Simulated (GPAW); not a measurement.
Computed results, one entry a study.

### HfSi2As4 monolayer: simulated STM images

The cell holds 7 atoms: 4 As, 2 Si and 1 Hf. Cell: a = 3.791 Å, b = 3.791 Å, c = 23.997 Å, α = 90.0°, β = 90.0°, γ = 120.0°. Vacuum lies along c.

```
method                              : GPAW, PAW setups; slab in vacuum (and 1 further level or step)
program                             : GPAW 26.7.0
settings of one run                 : mode pw, cutoff 400 eV, PBE, k mesh (9, 9), fermi-dirac smearing, smearing width 0.05 eV, nbands 200, dipole on, probe 4.8 Å, height 4 Å, vac 7 Å, STM (-0.5, 0.5) V
cost                                : 3 runs, 47 min in all on 1 thread of Intel Xeon Platinum 8175M at 2.50GHz (Skylake/Cascade Lake), shared host (the runs of this entry)
notes                               : The layer’s cell and atoms come from the relaxation; spin-orbit coupling and temperature are left out.
work function, upper and lower face : 5.013 and 5.024 eV
dipole along the normal             : 5.4e-4 e Å, near the numerical noise
corrugation at -0.5 V               : 0.383 Å
corrugation at 0.5 V                : 0.679 Å
```

The corrugation at constant current is largest at 0.5 V, where the tip height varies by 0.68 Å over the cell. Negative sample bias images filled states, positive bias empty ones. The images are of Tersoff-Hamann type: an s-wave tip, no tip-sample forces, heights closer than in a microscope.

[Logs are printed without paths, hosts, clocks, repeated set-up lines and the standing remarks that a program may print on its own settings, such as how far it seeks lower states.]

[Hosts, paths, dates, database ids (printed as entryN), source tags and the programs' standing remarks are cut or masked in the printed files.]
